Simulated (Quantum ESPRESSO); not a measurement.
# 2H-WTe2, 1 layer, rectangular cell, stepped through strain along the first axis, part 2 of 7

Wanted: a table for 2H-WTe2, 1 layer, rectangular cell against strain along the first axis, and what can be fitted to it.

Quantum ESPRESSO 7.5; plane-wave DFT, PBE, GBRV ultrasoft pseudopotentials.

So far. Step 2 (Variable-cell relaxation of the reference):  The last row is no step: it is a fresh SCF in the final cell with a new plane-wave basis, -1 meV from the row before.

## Step 3: Relaxation with pw.x, -4 %

The input, m0.relax.in:

```
&control
  prefix = 'm0.relax'
  outdir = './out'
  pseudo_dir = './pseudo'
  nstep = 40
  forc_conv_thr = 0.0003
  calculation = 'relax'
  tstress = .true.
/
&system
  ibrav = 0
  nat = 6
  ntyp = 2
  ecutwfc = 50
  ecutrho = 250
  occupations = 'smearing'
  smearing = 'fd'
  degauss = 0.002
/
&electrons
  conv_thr = 1e-09
  mixing_beta = 0.4
  electron_maxstep = 120
  mixing_mode = 'plain'
/
&ions
/
ATOMIC_SPECIES
  Te  127.6000  te_pbe_v1.uspp.F.UPF
  W   183.8400  w_pbe_v1.2.uspp.F.UPF
CELL_PARAMETERS angstrom
  3.42451935552000 0.00000000000000 0.00000000000000
  0.00000000000000 6.17897495900000 0.00000000000000
  0.00000000000000 0.00000000000000 18.98363184400000
ATOMIC_POSITIONS crystal
  Te  0.999999999900 0.333329881800 0.404193827800
  Te  0.500000000000 0.833330105400 0.404193810000
  W   0.000000000000 0.000006632200 0.500000000000
  W   0.500000000000 0.500006726600 0.500000000000
  Te  0.999999999900 0.333329881800 0.595806172200
  Te  0.500000000000 0.833330105400 0.595806190000
K_POINTS automatic
  8 6 1 0 0 0
```

The run is started by

```
> OMP_NUM_THREADS=1 mpirun -n 4 pw.x -nk 2 -in m0.relax.in > m0.relax.out
```

The log of the run:

```text
[banner, memory and clock lines left out]
Program PWSCF v.7.5 starts
[citation notice left out]

[...]
Message from routine setup:
[...]
bravais-lattice index     =            0
     lattice parameter (alat)  =       6.4714  a.u.
     unit-cell volume          =    2710.7656 (a.u.)^3
     number of atoms/cell      =            6
     number of atomic types    =            2
     number of electrons       =        52.00
     number of Kohn-Sham states=           31
     kinetic-energy cutoff     =      50.0000  Ry
     charge density cutoff     =     250.0000  Ry
     scf convergence threshold =      1.0E-09
     mixing beta               =       0.4000
     number of iterations used =            8  plain     mixing
     energy convergence thresh.=      1.0E-04
     force convergence thresh. =      3.0E-04
     Exchange-correlation= SLA  PW   PBE  PBE
                           (   1   4   3   4   0   0   0)
     nstep                     =           40

[...]
PseudoPot. # 1 for Te read from file:
     ./pseudo/te_pbe_v1.uspp.F.UPF
     Pseudo is Ultrasoft + core correction, Zval =  6.0
     Generated by new atomic code, or converted to UPF format
     Using radial grid of  891 points,  5 beta functions with:
                l(1) =   0
                l(2) =   0
                l(3) =   1
                l(4) =   1
                l(5) =   2
     Q(r) pseudized with  6 coefficients,  rinner =    1.800   1.800   1.800
                                                       1.800   1.800

     PseudoPot. # 2 for W  read from file:
     ./pseudo/w_pbe_v1.2.uspp.F.UPF
     Pseudo is Ultrasoft + core correction, Zval = 14.0
     Generated by new atomic code, or converted to UPF format
     Using radial grid of  923 points,  8 beta functions with:
                l(1) =   0
                l(2) =   0
                l(3) =   0
                l(4) =   1
                l(5) =   1
                l(6) =   2
                l(7) =   2
                l(8) =   3
     Q(r) pseudized with  6 coefficients,  rinner =    1.350   1.350   1.350
                                                       1.350   1.350   1.350
                                                       1.350

     atomic species   valence    mass     pseudopotential
     Te                6.00   127.60000     Te( 1.00)
     W                14.00   183.84000     W ( 1.00)

      4 Sym. Ops. (no inversion) found

[...]
number of k points=    20  Fermi-Dirac smearing, width (Ry)=  0.0020
[...]
Dense  grid:   180991 G-vectors     FFT dimensions: (  36,  60, 192)

     Smooth grid:   129501 G-vectors     FFT dimensions: (  30,  54, 162)

     Initial potential from superposition of free atoms

     starting charge      51.7985, renormalised to      52.0000

     negative rho (up, down):  1.281E-01 0.000E+00
     Starting wfcs are   42 randomized atomic wfcs

     per-process dynamical memory:   117.8 Mb

     Self-consistent Calculation

     iteration #  1     ecut=    50.00 Ry     beta= 0.40
     Davidson diagonalization with overlap
     ethr =  1.00E-02,  avg # of iterations =  2.0

     Threshold (ethr) on eigenvalues was too large:
     Diagonalizing with lowered threshold

     Davidson diagonalization with overlap
     ethr =  6.29E-04,  avg # of iterations =  1.4

     negative rho (up, down):  1.317E-01 0.000E+00

     total energy              =    -424.16397337 Ry
     estimated scf accuracy    <       0.35331020 Ry

     iteration #  2     ecut=    50.00 Ry     beta= 0.40
[...]
negative rho (up, down):  1.319E-01 0.000E+00

[...]
total energy              =    -424.19845493 Ry
     estimated scf accuracy    <       0.73180902 Ry

     iteration #  3     ecut=    50.00 Ry     beta= 0.40
[...]
negative rho (up, down):  1.357E-01 0.000E+00

[...]
total energy              =    -424.27313672 Ry
     estimated scf accuracy    <       0.01905453 Ry

     iteration #  4     ecut=    50.00 Ry     beta= 0.40
[...]
negative rho (up, down):  1.356E-01 0.000E+00

[...]
total energy              =    -424.28541735 Ry
     estimated scf accuracy    <       0.06851219 Ry

     iteration #  5     ecut=    50.00 Ry     beta= 0.40
[...]
negative rho (up, down):  1.359E-01 0.000E+00

[...]
total energy              =    -424.28002943 Ry
     estimated scf accuracy    <       0.02835382 Ry

     iteration #  6     ecut=    50.00 Ry     beta= 0.40
[...]
negative rho (up, down):  1.361E-01 0.000E+00

[...]
total energy              =    -424.28262282 Ry
     estimated scf accuracy    <       0.00363347 Ry

[...]
iteration # 13     ecut=    50.00 Ry     beta= 0.40
[...]
negative rho (up, down):  1.363E-01 0.000E+00

[...]
total energy              =    -424.28335833 Ry
     estimated scf accuracy    <       0.00000015 Ry

     iteration # 14     ecut=    50.00 Ry     beta= 0.40
[...]
negative rho (up, down):  1.363E-01 0.000E+00

[...]
total energy              =    -424.28335834 Ry
     estimated scf accuracy    <       0.00000002 Ry

     iteration # 15     ecut=    50.00 Ry     beta= 0.40
[...]
negative rho (up, down):  1.363E-01 0.000E+00

[...]
total energy              =    -424.28335835 Ry
     estimated scf accuracy    <       0.00000002 Ry

     iteration # 16     ecut=    50.00 Ry     beta= 0.40
[...]
negative rho (up, down):  1.363E-01 0.000E+00

[...]
End of self-consistent calculation

          k = 0.0000 0.0000 0.0000 ( 16157 PWs)   bands (ev):

   -72.9432 -72.9397 -37.2389 -37.1902 -37.1693 -37.1317 -37.0954 -37.0723
   -12.2627 -11.0889 -10.1305  -9.7974  -5.1856  -4.8060  -3.9886  -2.7841
    -1.1902  -1.1881  -1.0315  -1.0015  -0.5629  -0.1272   0.0667   0.2563
     0.3515   0.8975   2.9280   3.0798   3.8350   3.9970   4.2780

          k = 0.0000 0.0924 0.0000 ( 16182 PWs)   bands (ev):

   -72.9430 -72.9400 -37.2319 -37.1888 -37.1707 -37.1390 -37.0939 -37.0738
   -12.1619 -11.0236 -10.3538  -9.9175  -4.8485  -4.6898  -3.7425  -2.8880
[...]
ewald contribution        =     515.54988047 Ry

     convergence has been achieved in  16 iterations

     negative rho (up, down):  1.363E-01 0.000E+00

     Forces acting on atoms (cartesian axes, Ry/au):

     atom    1 type  1   force =     0.00000000   -0.00655989   -0.01744163
     atom    2 type  1   force =     0.00000000   -0.00656136   -0.01744206
     atom    3 type  2   force =     0.00000000    0.01312155    0.00000000
     atom    4 type  2   force =     0.00000000    0.01312093    0.00000000
     atom    5 type  1   force =     0.00000000   -0.00655989    0.01744163
     atom    6 type  1   force =     0.00000000   -0.00656136    0.01744206

     Total force =     0.041634     Total SCF correction =     0.000021

     Computing stress (Cartesian axis) and pressure

     negative rho (up, down):  1.363E-01 0.000E+00
          total   stress  (Ry/bohr**3)                   (kbar)     P=       16.19
   0.00019640   0.00000000   0.00000000           28.89        0.00        0.00
   0.00000000   0.00004889   0.00000000            0.00        7.19        0.00
   0.00000000   0.00000000   0.00008494            0.00        0.00       12.49

     BFGS Geometry Optimization
     Energy error            =      1.7E-03 Ry
     Gradient error          =      1.7E-02 Ry/Bohr

     number of scf cycles    =   1
     number of bfgs steps    =   0

     energy             new  =    -424.2833583487 Ry

     new trust radius        =       0.0186353697 bohr
     new conv_thr            =       0.0000000010 Ry

ATOMIC_POSITIONS (crystal)
Te               0.9999999999        0.3327680827        0.4037076347
Te               0.5000000000        0.8327681805        0.4037076047
W                0.0000000000        0.0011303828        0.5000000000
W                0.5000000000        0.5011304240        0.5000000000
Te               0.9999999999        0.3327680827        0.5962923653
Te               0.5000000000        0.8327681805        0.5962923953

[...]
NEW-OLD atomic charge density approx. for the potential

     negative rho (up, down):  1.365E-01 0.000E+00

     per-process dynamical memory:   140.3 Mb

[...]
!    total energy              =    -424.28475849 Ry
[...]
Total force =     0.025943     Total SCF correction =     0.000008
[...]
number of bfgs steps    =   1
[...]
energy             new  =    -424.2847584939 Ry
[...]
new trust radius        =       0.0204989067 bohr
[...]
!    total energy              =    -424.28555936 Ry
[...]
Total force =     0.011135     Total SCF correction =     0.000005
[...]
number of bfgs steps    =   2
[...]
energy             new  =    -424.2855593646 Ry
[...]
new trust radius        =       0.0156223899 bohr
[...]
!    total energy              =    -424.28575004 Ry
[...]
Total force =     0.003214     Total SCF correction =     0.000018
[...]
number of bfgs steps    =   3
[...]
energy             new  =    -424.2857500406 Ry
[...]
new trust radius        =       0.0020991394 bohr
[...]
!    total energy              =    -424.28575929 Ry
[...]
Total force =     0.001927     Total SCF correction =     0.000002
[...]
number of bfgs steps    =   4
[...]
energy             new  =    -424.2857592907 Ry
[...]
new trust radius        =       0.0021139118 bohr
[...]
Self-consistent Calculation

     iteration #  1     ecut=    50.00 Ry     beta= 0.40
     Davidson diagonalization with overlap
     ethr =  1.00E-06,  avg # of iterations =  2.8

     Threshold (ethr) on eigenvalues was too large:
     Diagonalizing with lowered threshold

     Davidson diagonalization with overlap
     ethr =  1.14E-09,  avg # of iterations =  5.8

     negative rho (up, down):  1.361E-01 0.000E+00

     total energy              =    -424.28576351 Ry
     estimated scf accuracy    <       0.00000067 Ry

[...]
iteration # 10     ecut=    50.00 Ry     beta= 0.40
[...]
negative rho (up, down):  1.361E-01 0.000E+00

[...]
End of self-consistent calculation

          k = 0.0000 0.0000 0.0000 ( 16157 PWs)   bands (ev):

   -72.9493 -72.9459 -37.2283 -37.1870 -37.1669 -37.1230 -37.0799 -37.0571
   -12.1575 -11.0685 -10.0202  -9.7548  -5.1149  -4.7485  -3.9362  -2.6776
    -1.2374  -1.0935  -1.0432  -0.8367  -0.4312  -0.1182   0.1112   0.3232
     0.4291   1.0017   2.9642   3.0737   3.8529   4.0830   4.1957

          k = 0.0000 0.0924 0.0000 ( 16182 PWs)   bands (ev):

   -72.9491 -72.9461 -37.2213 -37.1857 -37.1682 -37.1301 -37.0784 -37.0587
   -12.0570 -11.0022 -10.2459  -9.8773  -4.7691  -4.6309  -3.6883  -2.7902
    -1.3577  -1.0973  -1.0544  -0.9687  -0.3455  -0.2280   0.0535   0.2907
     0.3183   0.9016   2.8319   3.0123   3.5754   3.7555   4.2425

[...]
the Fermi energy is     1.5920 ev

!    total energy              =    -424.28576365 Ry
     estimated scf accuracy    <          2.6E-12 Ry
     smearing contrib. (-TS)   =      -0.00000000 Ry
     internal energy E=F+TS    =    -424.28576365 Ry

     The total energy is F=E-TS. E is the sum of the following terms:
     one-electron contribution =   -1590.09122543 Ry
     hartree contribution      =     796.96543516 Ry
     xc contribution           =    -140.38296581 Ry
     ewald contribution        =     509.22299243 Ry

     convergence has been achieved in  10 iterations

     negative rho (up, down):  1.361E-01 0.000E+00

     Forces acting on atoms (cartesian axes, Ry/au):

     atom    1 type  1   force =     0.00000000    0.00007128    0.00005842
     atom    2 type  1   force =     0.00000000    0.00007103    0.00005844
     atom    3 type  2   force =     0.00000000   -0.00014252    0.00000000
     atom    4 type  2   force =     0.00000000   -0.00014208    0.00000000
     atom    5 type  1   force =     0.00000000    0.00007128   -0.00005842
     atom    6 type  1   force =     0.00000000    0.00007103   -0.00005844

     Total force =     0.000273     Total SCF correction =     0.000003

     Computing stress (Cartesian axis) and pressure

     negative rho (up, down):  1.361E-01 0.000E+00
          total   stress  (Ry/bohr**3)                   (kbar)     P=        8.25
   0.00015186   0.00000000   0.00000000           22.34        0.00        0.00
   0.00000000   0.00002030   0.00000000            0.00        2.99        0.00
   0.00000000   0.00000000  -0.00000384            0.00        0.00       -0.57

     Energy error            =      4.4E-06 Ry
     Gradient error          =      1.4E-04 Ry/Bohr

     bfgs converged in   6 scf cycles and   5 bfgs steps
     (criteria: energy <  1.0E-04 Ry, force <  3.0E-04 Ry/Bohr)

     End of BFGS Geometry Optimization

     Final energy             =    -424.2857636550 Ry

     File ./out/m0.relax.bfgs deleted, as requested
Begin final coordinates

ATOMIC_POSITIONS (crystal)
Te               0.9999999999        0.3322108139        0.4026379181
Te               0.5000000000        0.8322108061        0.4026379487
W                0.0000000000        0.0022451730        0.5000000000
W                0.5000000000        0.5022449201        0.5000000000
Te               0.9999999999        0.3322108139        0.5973620819
Te               0.5000000000        0.8322108061        0.5973620513
End final coordinates

[...]
```

Run time: 4.4 min. Hardware: 4 MPI ranks of Intel Xeon 6975P-C (Granite Rapids), shared host; peak memory 1.7 GiB; 17 min of CPU time.

Step by step:

| step | energy less that of the first step (eV) | largest force (eV/Å) |
| --- | --- | --- |
| 1 | 0.0000 | 0.4791 |
| 2 | -0.0191 | 0.3119 |
| 3 | -0.0299 | 0.1419 |
| 4 | -0.0325 | 0.0404 |
| 5 | -0.0327 | 0.0274 |
| 6 | -0.0327 | 0.0037 |

The atoms that moved most (Å):

| atom | dx | dy | dz | length |
| --- | --- | --- | --- | --- |
| Te1 | 0.000 | -0.007 | -0.030 | 0.030 |
| Te5 | 0.000 | -0.007 | 0.030 | 0.030 |
| Te6 | 0.000 | -0.007 | 0.030 | 0.030 |
| Te2 | 0.000 | -0.007 | -0.030 | 0.030 |
| W3 | 0.000 | 0.014 | 0.000 | 0.014 |
| W4 | 0.000 | 0.014 | 0.000 | 0.014 |

Final coordinates:

```xyz
6
Lattice="3.4245 0.0000 0.0000 0.0000 6.1790 0.0000 0.0000 0.0000 18.9836" Properties=species:S:1:pos:R:3
Te    3.4245    2.0527    7.6435
Te    1.7123    5.1422    7.6435
W     0.0000    0.0139    9.4918
W     1.7123    3.1034    9.4918
Te    3.4245    2.0527   11.3401
Te    1.7123    5.1422   11.3401
```

The relaxation lowers the energy by 5 meV an atom.

This step gave:

```
free energy  : -5772.7019 eV
Fermi energy : 1.592 eV
```

(Continued in part 3 of 7.)

[Logs are printed without paths, hosts, clocks, repeated set-up lines and the standing remarks that a program may print on its own settings, such as how far it seeks lower states.]

[Hosts, paths, dates, database ids (printed as entryN), source tags and the programs' standing remarks are cut or masked in the printed files.]

[Maps of the electrostatic potential energy from the unnamed code leave out the sawtooth potential of an applied field or a dipole correction, so their vacuum need not be flat; planar profiles and work functions include it.]
